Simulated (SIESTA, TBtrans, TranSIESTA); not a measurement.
# Transport through 1 layer of Ag in Nb(110), on the host's in-plane sites, first of a series

Aim: the trend of the conductance over a series that starts from 1 layer of Ag in Nb(110), on the host's in-plane sites. The current runs along the third cell vector; the first and last atoms are layers of the leads.

Program: SIESTA 5.4.2, TranSIESTA 5.4.2 and TBtrans 5.4.2. Level of theory: PBE, numerical atomic orbitals (DZP), PseudoDojo norm-conserving files converted to PSML; Green functions with half-infinite leads, in the first sound run; inputs show where later runs differ. Results are calculated unless marked as measured.

Most raw output is cut from this account.

## 1. Set-up

The cell holds 14 atoms: 13 Nb and 1 Ag. Cell: a = 3.320 Å, b = 2.875 Å, c = 32.811 Å, α = 90.0°, β = 90.0°, γ = 54.7°. Regions: left electrode layer, 4 atoms (4 Nb); scattering region, 6 atoms (5 Nb and 1 Ag); right electrode layer, 4 atoms (4 Nb). The structure's axis is c.

Structure file:

```xyz
14
Lattice="3.3200 0.0000 0.0000 1.6600 2.3476 0.0000 0.0000 0.0000 32.8113" Properties=species:S:1:pos:R:3 pbc="T T T"
Nb    0.0000    0.0000    1.1738
Nb    1.6600    0.0000    3.5214
Nb    0.0000    0.0000    5.8690
Nb    1.6600    0.0000    8.2166
Nb    0.0000    0.0000   10.5642
Nb    1.6600    0.0000   12.9118
Ag    0.0000    0.0000   15.2319
Nb    1.6600    0.0000   17.5519
Nb    0.0000    0.0000   19.8995
Nb    1.6600    0.0000   22.2471
Nb    0.0000    0.0000   24.5947
Nb    1.6600    0.0000   26.9423
Nb    0.0000    0.0000   29.2899
Nb    1.6600    0.0000   31.6375
```

## 2. One principal layer of the lead

The half-infinite leads enter through self-energies, which come from the Hamiltonian of one bulk principal layer. This run also gives the lead's Fermi level, to which the junction is matched.

ELEC.fdf reads:

```
SystemLabel ELEC
NumberOfAtoms 4
NumberOfSpecies 2
%block ChemicalSpeciesLabel
  1 41 Nb
  2 47 Ag
%endblock ChemicalSpeciesLabel
LatticeConstant 1.0 Ang
%block LatticeVectors
  3.320000 0.000000 0.000000
  1.660000 2.347595 0.000000
  0.000000 0.000000 9.390378
%endblock LatticeVectors
AtomicCoordinatesFormat Ang
%block AtomicCoordinatesAndAtomicSpecies
  0.000000 0.000000 1.173797 1
  1.660000 0.000000 3.521392 1
  0.000000 0.000000 5.868986 1
  1.660000 0.000000 8.216581 1
%endblock AtomicCoordinatesAndAtomicSpecies
XC.Functional GGA
XC.Authors PBE
PAO.BasisSize DZP
PAO.EnergyShift 0.01 Ry
PAO.SplitNorm 0.15
Mesh.Cutoff 300 Ry
ElectronicTemperature 300 K
Spin non-polarized
MaxSCFIterations 200
SCF.MustConverge true
SCF.DM.Tolerance 0.0001
SCF.H.Tolerance 0.001 eV
SCF.Mixer.Method Pulay
SCF.Mixer.Weight 0.05
SCF.Mixer.History 10
WriteMullikenPop 1
%block kgrid.MonkhorstPack
  8 0 0 0.0
  0 10 0 0.0
  0 0 10 0.0
%endblock kgrid.MonkhorstPack
Diag.ParallelOverK true
TS.HS.Save true
TS.DE.Save true
```

Run with:

```
> OMP_NUM_THREADS=1 mpirun -n 8 siesta ELEC.fdf > s0.lead.out
```

It took 7.9 s on 8 MPI ranks of Arm Neoverse V2, shared host; peak memory 1.4 GiB.

This step gave:

* free energy: -6776.6248 eV
* Fermi energy: -4.200 eV
* orbitals: 76
* largest coupling past the next principal layer: 0 eV

SIESTA lists orbital radii in bohr. The longest on the lead's atoms, 7.97 bohr, is 4.22 Å, so two such orbitals overlap up to 8.43 Å; the nearest atoms of layers two apart are 11.85 Å apart. The projectors of the pseudopotentials let the Hamiltonian reach a little farther than the overlap.

A principal layer may touch only the next one. The stored Hamiltonian has no element past the next layer.

## 3. The junction at zero bias, 14 atoms, case layers 1

This step: PBE, numerical atomic orbitals (DZP), PseudoDojo norm-conserving files converted to PSML; open system by non-equilibrium Green functions (TranSIESTA 5.4.2).

Now the junction itself. A periodic cycle gives a start, then the density is found from Green functions with open boundaries, summed on a complex contour that starts below the deepest valence shell.

DEV.fdf reads:

```
SystemLabel DEV
NumberOfAtoms 14
NumberOfSpecies 2
%block ChemicalSpeciesLabel
  1 41 Nb
  2 47 Ag
%endblock ChemicalSpeciesLabel
LatticeConstant 1.0 Ang
%block LatticeVectors
  3.320000 0.000000 0.000000
  1.660000 2.347595 0.000000
  0.000000 0.000000 32.811301
%endblock LatticeVectors
AtomicCoordinatesFormat Ang
%block AtomicCoordinatesAndAtomicSpecies
  0.000000 0.000000 1.173797 1
  1.660000 0.000000 3.521392 1
  0.000000 0.000000 5.868986 1
  1.660000 0.000000 8.216581 1
  0.000000 0.000000 10.564175 1
  1.660000 0.000000 12.911770 1
  0.000000 0.000000 15.231853 2
  1.660000 0.000000 17.551937 1
  0.000000 0.000000 19.899532 1
  1.660000 0.000000 22.247126 1
  0.000000 0.000000 24.594721 1
  1.660000 0.000000 26.942315 1
  0.000000 0.000000 29.289910 1
  1.660000 0.000000 31.637504 1
%endblock AtomicCoordinatesAndAtomicSpecies
XC.Functional GGA
XC.Authors PBE
PAO.BasisSize DZP
PAO.EnergyShift 0.01 Ry
PAO.SplitNorm 0.15
Mesh.Cutoff 300 Ry
ElectronicTemperature 300 K
Spin non-polarized
MaxSCFIterations 200
SCF.MustConverge true
SCF.DM.Tolerance 0.002
SCF.H.Tolerance 0.03 eV
TS.SCF.DM.Tolerance 0.0001
TS.SCF.H.Tolerance 2.205e-04 Ry
SCF.Mixer.Method Pulay
SCF.Mixer.Weight 0.05
SCF.Mixer.History 10
WriteMullikenPop 1
%block kgrid.MonkhorstPack
  8 0 0 0.0
  0 10 0 0.0
  0 0 2 0.0
%endblock kgrid.MonkhorstPack
%block TS.Elecs
  Left
  Right
%endblock TS.Elecs
%block TS.Elec.Left
  HS ELEC.TSHS
  DM-init bulk
  chemical-potential Left
  semi-inf-direction -A3
  electrode-position 1
  bulk true
  Eta 0.0001 eV
  Out-of-core true
  tbt.Out-of-core false
%endblock TS.Elec.Left
%block TS.Elec.Right
  HS ELEC.TSHS
  DM-init bulk
  chemical-potential Right
  semi-inf-direction +A3
  electrode-position end -1
  bulk true
  Eta 0.0001 eV
  Out-of-core true
  tbt.Out-of-core false
%endblock TS.Elec.Right
%block TS.ChemPots
  Left
  Right
%endblock TS.ChemPots
%block TS.ChemPot.Left
  mu V/2
  contour.eq
    begin
      C-Left
      T-Left
    end
%endblock TS.ChemPot.Left
%block TS.Contour.C-Left
  part circle
  from -110.0 eV + V/2 to -10 kT + V/2
  points 40
  method g-legendre
%endblock TS.Contour.C-Left
%block TS.Contour.T-Left
  part tail
  from prev to inf
  points 10
  method g-fermi
%endblock TS.Contour.T-Left
%block TS.ChemPot.Right
  mu -V/2
  contour.eq
    begin
      C-Right
      T-Right
    end
%endblock TS.ChemPot.Right
%block TS.Contour.C-Right
  part circle
  from -110.0 eV - V/2 to -10 kT - V/2
  points 40
  method g-legendre
%endblock TS.Contour.C-Right
%block TS.Contour.T-Right
  part tail
  from prev to inf
  points 10
  method g-fermi
%endblock TS.Contour.T-Right
TS.Elecs.Neglect.Principal true
TS.Contours.Eq.Pole 2.5 eV
%block TS.Contours.nEq
  neq
%endblock TS.Contours.nEq
%block TS.Contour.nEq.neq
  part line
  from -|V|/2 - 5 kT to |V|/2 + 5 kT
  delta 0.02 eV
  method mid-rule
%endblock TS.Contour.nEq.neq
Diag.ParallelOverK true
SaveElectrostaticPotential true
DM.UseSaveDM true
SolutionMethod transiesta
TS.Voltage 0 eV
TS.SCF.dQ.Converge false
TS.Contours.nEq.Eta 0.005 eV
```

Run with:

```
> OMP_NUM_THREADS=1 mpirun -n 8 siesta DEV.fdf > s0.scf0.out
```

It took 2.8 min on 8 MPI ranks; peak memory 1.9 GiB.

This step gave:

| Property | Result |
| --- | --- |
| orbitals | 266 |
| excess charge of the open region | -7.64e-4 e |

The open region is not held to a fixed charge; it ends 7.6e-4 electron under neutrality, which is small.

## 4. Transmission at zero bias, 14 atoms, case layers 1

This step: PBE, numerical atomic orbitals (DZP), PseudoDojo norm-conserving files converted to PSML; open system by non-equilibrium Green functions (TBtrans 5.4.2).

T(E) comes from the Green function of the saved Hamiltonian with both leads attached, energy by energy.

TBT.fdf reads:

```
TS.Voltage 0 eV
%block TBT.k
  16 0 0 0.0
  0 18 0 0.0
  0 0 1 0.0
%endblock TBT.k
%block TBT.Contour.line
  from -1.02 eV to 1.02 eV
  delta 0.04 eV
  method mid-rule
%endblock TBT.Contour.line
TBT.T.Bulk true
TBT.DOS.Gf true
TBT.T.Eig 0
TBT.Elecs.Eta 0.0001 eV
%include DEV.fdf
```

Run with:

```
> OMP_NUM_THREADS=1 mpirun -n 8 tbtrans TBT.fdf > s0.tbt0.out
```

Elapsed: 59 s, on 8 MPI ranks; peak memory 0.37 GiB.

Numbers from this step:

```yaml
transmission_at_the_fermi_level: 0.5685
open_channels_of_the_lead: 1.890
conductance: 0.5685 G₀
conductance_per_area: 5.65e14 S/m²
```

One spin. Transmission against energy, zero at the Fermi level:

energy (eV), transmission and a bar from the least value:
```
   -1.000      0.426 #########
   -0.920      0.421 #########
   -0.800      0.367 ##
   -0.720      0.350 
   -0.600      0.382 ####
   -0.520      0.394 #####
   -0.440      0.441 ###########
   -0.320      0.518 #####################
   -0.240      0.592 ##############################
   -0.160      0.582 #############################
   -0.040      0.570 ###########################
    0.000      0.568 ###########################
    0.040      0.566 ###########################
    0.160      0.519 #####################
    0.240      0.489 #################
    0.320      0.474 ###############
    0.440      0.419 #########
    0.520      0.390 #####
    0.600      0.382 ####
    0.720      0.372 ###
    0.800      0.360 #
    0.920      0.362 #
    1.000      0.354 #
```

At the mean Fermi level; k in fractions of b1, b2. Transmission by k, the first 40 of 146 rows:

```
     k1         k2    weight         t
-0.4375   2.00e-17  0.006944    0.8841
 -0.375  -3.50e-17  0.006944    0.9852
-0.3125   2.59e-19  0.006944    0.4225
  -0.25   2.07e-19  0.006944  7.46e-10
-0.1875  -1.75e-17  0.006944    0.3499
 -0.125   1.04e-19  0.006944    0.6919
-0.0625   5.19e-20  0.006944    0.4767
      0          0  0.003472    0.2174
    0.5  -4.15e-19  0.003472    0.5693
-0.4375    0.05556  0.006944    0.7622
 -0.375    0.05556  0.006944     1.002
-0.3125    0.05556  0.006944    0.6785
  -0.25    0.05556  0.006944   0.03106
-0.1875    0.05556  0.006944  7.49e-10
 -0.125    0.05556  0.006944    0.6971
-0.0625    0.05556  0.006944    0.6241
      0    0.05556  0.006944    0.2949
 0.0625    0.05556  0.006944    0.4698
  0.125    0.05556  0.006944     0.688
 0.1875    0.05556  0.006944    0.6554
   0.25    0.05556  0.006944    0.1716
 0.3125    0.05556  0.006944  3.64e-10
  0.375    0.05556  0.006944    0.7767
 0.4375    0.05556  0.006944     0.977
    0.5    0.05556  0.006944    0.6366
-0.4375     0.1111  0.006944    0.7135
 -0.375     0.1111  0.006944     0.997
-0.3125     0.1111  0.006944    0.7047
  -0.25     0.1111  0.006944  0.001478
-0.1875     0.1111  0.006944   2.28e-9
 -0.125     0.1111  0.006944    0.1748
-0.0625     0.1111  0.006944    0.3555
      0     0.1111  0.006944    0.7763
 0.0625     0.1111  0.006944    0.6062
  0.125     0.1111  0.006944    0.6907
 0.1875     0.1111  0.006944    0.6963
   0.25     0.1111  0.006944    0.5718
 0.3125     0.1111  0.006944    0.1244
  0.375     0.1111  0.006944   0.06975
 0.4375     0.1111  0.006944    0.9772
```

Mulliken DOS an atom, one spin over height of the atomic layer and energy from the Fermi level.

Ten even steps from '_' (0.09 states/eV) to '@' (1.04 states/eV), each cell a mean:
```
__::__::__..
__::__::__..
__..__..__..
..::__::....
..::__::..::
..::__::..::
..::__::::::
::--__--::--
----__----==
==++__++==++
++++__++++++
**++__++**##
##**__**##@@
%%**__**%%@@
****__**##%%
++**__******
++++__++++++
==++__++++++
==++__**====
==++__++====
++##..##++++
==++__++==++
```
Columns: height of the atomic layer (Å) from 10.6 to 22.2; rows upwards: energy from the Fermi level (eV) from -1 to 1.

One spin. Open channels of the lead against energy, zero at the Fermi level:

```
energy (eV)  open channels of the lead
     -1.000                       1.35
     -0.960                       1.29
     -0.880                       1.30
     -0.840                       1.31
     -0.800                       1.31
     -0.720                       1.27
     -0.680                       1.31
     -0.640                       1.29
     -0.560                       1.34
     -0.520                       1.34
     -0.440                       1.53
     -0.400                       1.56
     -0.360                       1.71
     -0.280                       2.02
     -0.240                       2.18
     -0.200                       2.26
     -0.120                       2.20
     -0.080                       2.13
     -0.040                       2.01
      0.000                       1.89
      0.040                       1.79
      0.080                       1.68
      0.120                       1.61
      0.200                       1.52
      0.240                       1.47
      0.280                       1.39
      0.360                       1.24
      0.400                       1.18
      0.440                       1.10
      0.520                       1.08
      0.560                       1.03
      0.640                      0.909
      0.680                      0.909
      0.720                      0.909
      0.800                      0.868
      0.840                      0.861
      0.880                      0.868
      0.960                      0.874
      1.000                      0.888
```

One spin; device region. Density of states, device against energy, zero at the Fermi level; read off at these points:

energy (eV), density of states, device (states/eV) and a bar from the least value:
```
   -1.000       2.77 ##############
   -0.920       3.54 #####################
   -0.880       3.86 #######################
   -0.800       2.72 #############
   -0.720       2.81 ##############
   -0.600       3.24 ##################
   -0.520       3.17 #################
   -0.440       3.60 #####################
   -0.320       4.19 ##########################
   -0.240       4.60 ##############################
   -0.160       4.21 ###########################
   -0.040       3.57 #####################
    0.000       3.24 ##################
    0.040       3.31 ###################
    0.120       3.73 ######################
    0.160       2.61 ############
    0.240       2.43 ###########
    0.320       2.19 #########
    0.440       1.58 ###
    0.520       1.66 ####
    0.600       1.59 ###
    0.720       1.28 #
    0.800       1.20 
    0.880       1.43 ##
    0.920       1.34 #
    1.000       1.25
```

The conductance is 0.568 G0. By hand: With G0 = 2e²/h = 77.48 µS, G = 0.568 × 77.48 µS = 44.0 µS, a resistance of 22.7 kΩ a cell. Per area that is a resistance of 0.00177 Ω µm², or 1.24 fΩ m² once the contact resistance of the lead's 1.896 channels (thermal mean) is taken off.

## 5. Self-consistent junction, 0 V, 14 atoms, case layers 2

This step: PBE, numerical atomic orbitals (DZP), PseudoDojo norm-conserving files converted to PSML; open system by non-equilibrium Green functions (TranSIESTA 5.4.2).

System of this step: 2 layers of Ag in Nb(110), on the host's in-plane sites. The cell holds 14 atoms: 12 Nb and 2 Ag. Cell: a = 3.320 Å, b = 2.875 Å, c = 32.756 Å, α = 90.0°, β = 90.0°, γ = 54.7°. Regions: left electrode layer, 4 atoms (4 Nb); scattering region, 6 atoms (4 Nb and 2 Ag); right electrode layer, 4 atoms (4 Nb). The structure's axis is c.

Changed here: layers 2.

DEV.fdf, as its differences from that of step 3:

```diff
@@ -11,3 +11,3 @@
   1.660000 2.347595 0.000000
-  0.000000 0.000000 32.811301
+  0.000000 0.000000 32.756280
 %endblock LatticeVectors
@@ -22,9 +22,9 @@
   0.000000 0.000000 15.231853 2
-  1.660000 0.000000 17.551937 1
-  0.000000 0.000000 19.899532 1
-  1.660000 0.000000 22.247126 1
-  0.000000 0.000000 24.594721 1
-  1.660000 0.000000 26.942315 1
-  0.000000 0.000000 29.289910 1
-  1.660000 0.000000 31.637504 1
+  1.660000 0.000000 17.524426 2
+  0.000000 0.000000 19.844510 1
+  1.660000 0.000000 22.192104 1
+  0.000000 0.000000 24.539699 1
+  1.660000 0.000000 26.887293 1
+  0.000000 0.000000 29.234888 1
+  1.660000 0.000000 31.582482 1
 %endblock AtomicCoordinatesAndAtomicSpecies
```

Run with:

```
> OMP_NUM_THREADS=1 mpirun -n 8 siesta DEV.fdf > s1.scf0.out
```

It took 2.9 min on 8 MPI ranks; peak memory 1.8 GiB.

The open region is not held to a fixed charge; it ends 1.8e-4 electron under neutrality, which is small.

## 6. T(E) at 0 V, 14 atoms, case layers 2

This step: PBE, numerical atomic orbitals (DZP), PseudoDojo norm-conserving files converted to PSML; open system by non-equilibrium Green functions (TBtrans 5.4.2).

TBT.fdf is that of step 4.

Run with:

```
> OMP_NUM_THREADS=1 mpirun -n 8 tbtrans TBT.fdf > s1.tbt0.out
```

Wall time 58 s (8 MPI ranks); peak memory 0.42 GiB.

One spin. Table of transmission by energy, zero at the Fermi level:

| energy (eV) | transmission |
| --- | --- |
| -1.000 | 0.248 |
| -0.960 | 0.265 |
| -0.880 | 0.267 |
| -0.840 | 0.282 |
| -0.800 | 0.261 |
| -0.720 | 0.261 |
| -0.680 | 0.278 |
| -0.640 | 0.295 |
| -0.560 | 0.308 |
| -0.520 | 0.348 |
| -0.440 | 0.412 |
| -0.400 | 0.426 |
| -0.360 | 0.466 |
| -0.280 | 0.565 |
| -0.240 | 0.607 |
| -0.200 | 0.631 |
| -0.160 | 0.633 |
| -0.120 | 0.615 |
| -0.080 | 0.594 |
| -0.040 | 0.573 |
| 0.000 | 0.548 |
| 0.040 | 0.526 |
| 0.080 | 0.502 |
| 0.120 | 0.480 |
| 0.200 | 0.452 |
| 0.240 | 0.434 |
| 0.280 | 0.423 |
| 0.360 | 0.400 |
| 0.400 | 0.378 |
| 0.440 | 0.366 |
| 0.520 | 0.341 |
| 0.560 | 0.332 |
| 0.640 | 0.290 |
| 0.680 | 0.283 |
| 0.720 | 0.280 |
| 0.800 | 0.270 |
| 0.840 | 0.259 |
| 0.880 | 0.257 |
| 0.960 | 0.264 |
| 1.000 | 0.259 |

The conductance is 0.549 G0, 3.5 % under that of the case layers 1. Per area that is a resistance of 0.00183 Ω µm², or 1.30 fΩ m² once the contact resistance of the lead's 1.896 channels (thermal mean) is taken off.

## 7. The junction at zero bias, 16 atoms, case layers 3

This step: PBE, numerical atomic orbitals (DZP), PseudoDojo norm-conserving files converted to PSML; open system by non-equilibrium Green functions (TranSIESTA 5.4.2).

System of this step: 3 layers of Ag in Nb(110), on the host's in-plane sites. The cell holds 16 atoms: 13 Nb and 3 Ag. Its edges and angles: a = 3.320 Å, b = 2.875 Å, c = 37.396 Å, α = 90.0°, β = 90.0°, γ = 54.7°. Regions: left electrode layer, 4 atoms (4 Nb); scattering region, 8 atoms (5 Nb and 3 Ag); right electrode layer, 4 atoms (4 Nb). The structure's axis is c.

Changed here: layers 3.

DEV.fdf, as its differences from that of step 5:

```diff
@@ -1,3 +1,3 @@
 SystemLabel DEV
-NumberOfAtoms 14
+NumberOfAtoms 16
 NumberOfSpecies 2
@@ -11,3 +11,3 @@
   1.660000 2.347595 0.000000
-  0.000000 0.000000 32.756280
+  0.000000 0.000000 37.396447
 %endblock LatticeVectors
@@ -23,8 +23,10 @@
   1.660000 0.000000 17.524426 2
-  0.000000 0.000000 19.844510 1
-  1.660000 0.000000 22.192104 1
-  0.000000 0.000000 24.539699 1
-  1.660000 0.000000 26.887293 1
-  0.000000 0.000000 29.234888 1
-  1.660000 0.000000 31.582482 1
+  0.000000 0.000000 19.816999 2
+  1.660000 0.000000 22.137083 1
+  0.000000 0.000000 24.484677 1
+  1.660000 0.000000 26.832272 1
+  0.000000 0.000000 29.179866 1
+  1.660000 0.000000 31.527461 1
+  0.000000 0.000000 33.875055 1
+  1.660000 0.000000 36.222650 1
 %endblock AtomicCoordinatesAndAtomicSpecies
```

Run with:

```
> OMP_NUM_THREADS=1 mpirun -n 8 siesta DEV.fdf > s2.scf0.out
```

The job ended after 3.2 min (8 MPI ranks; peak memory 1.9 GiB).

The open region is not held to a fixed charge; it ends 2.1e-4 electron under neutrality, which is small.

## 8. Transmission at zero bias, 16 atoms, case layers 3

This step: PBE, numerical atomic orbitals (DZP), PseudoDojo norm-conserving files converted to PSML; open system by non-equilibrium Green functions (TBtrans 5.4.2).

TBT.fdf is that of step 6.

Run with:

```
> OMP_NUM_THREADS=1 mpirun -n 8 tbtrans TBT.fdf > s2.tbt0.out
```

Elapsed: 60 s, on 8 MPI ranks; peak memory 0.37 GiB.

One spin. Table of transmission by energy, zero at the Fermi level:

```csv
energy (eV),transmission
-1.000,0.223
-0.920,0.215
-0.800,0.193
-0.720,0.180
-0.600,0.200
-0.520,0.194
-0.440,0.249
-0.320,0.357
-0.240,0.401
-0.160,0.445
-0.120,0.465
-0.040,0.458
0.000,0.457
0.040,0.452
0.160,0.428
0.240,0.389
0.320,0.366
0.440,0.325
0.520,0.312
0.600,0.287
0.720,0.260
0.800,0.238
0.920,0.239
1.000,0.235
```

The conductance is 0.455 G0, 20 % under that of the case layers 1. Per area that is a resistance of 0.00221 Ω µm², or 1.68 fΩ m² once the contact resistance of the lead's 1.896 channels (thermal mean) is taken off.

## 9. Self-consistent junction, 0 V, 16 atoms, case layers 4

This step: PBE, numerical atomic orbitals (DZP), PseudoDojo norm-conserving files converted to PSML; open system by non-equilibrium Green functions (TranSIESTA 5.4.2).

System of this step: 4 layers of Ag in Nb(110), on the host's in-plane sites. The cell holds 16 atoms: 12 Nb and 4 Ag. Cell: a = 3.320 Å, b = 2.875 Å, c = 37.341 Å, α = 90.0°, β = 90.0°, γ = 54.7°. Regions: left electrode layer, 4 atoms (4 Nb); scattering region, 8 atoms (4 Nb and 4 Ag); right electrode layer, 4 atoms (4 Nb). The structure's axis is c.

Changed here: layers 4.

DEV.fdf, as its differences from that of step 7:

```diff
@@ -11,3 +11,3 @@
   1.660000 2.347595 0.000000
-  0.000000 0.000000 37.396447
+  0.000000 0.000000 37.341425
 %endblock LatticeVectors
@@ -24,9 +24,9 @@
   0.000000 0.000000 19.816999 2
-  1.660000 0.000000 22.137083 1
-  0.000000 0.000000 24.484677 1
-  1.660000 0.000000 26.832272 1
-  0.000000 0.000000 29.179866 1
-  1.660000 0.000000 31.527461 1
-  0.000000 0.000000 33.875055 1
-  1.660000 0.000000 36.222650 1
+  1.660000 0.000000 22.109572 2
+  0.000000 0.000000 24.429655 1
+  1.660000 0.000000 26.777250 1
+  0.000000 0.000000 29.124844 1
+  1.660000 0.000000 31.472439 1
+  0.000000 0.000000 33.820033 1
+  1.660000 0.000000 36.167628 1
 %endblock AtomicCoordinatesAndAtomicSpecies
```

Run with:

```
> OMP_NUM_THREADS=1 mpirun -n 8 siesta DEV.fdf > s3.scf0.out
```

Elapsed: 3.2 min, on 8 MPI ranks; peak memory 1.9 GiB.

The open region is not held to a fixed charge; it ends 1.6e-4 electron over neutrality, which is small.

(Continued in part 2 of 2.)

[Logs are printed without paths, hosts, clocks, repeated set-up lines and the standing remarks that a program may print on its own settings, such as how far it seeks lower states.]

[Hosts, paths, dates, database ids (printed as entryN), source tags and the programs' standing remarks are cut or masked in the printed files.]
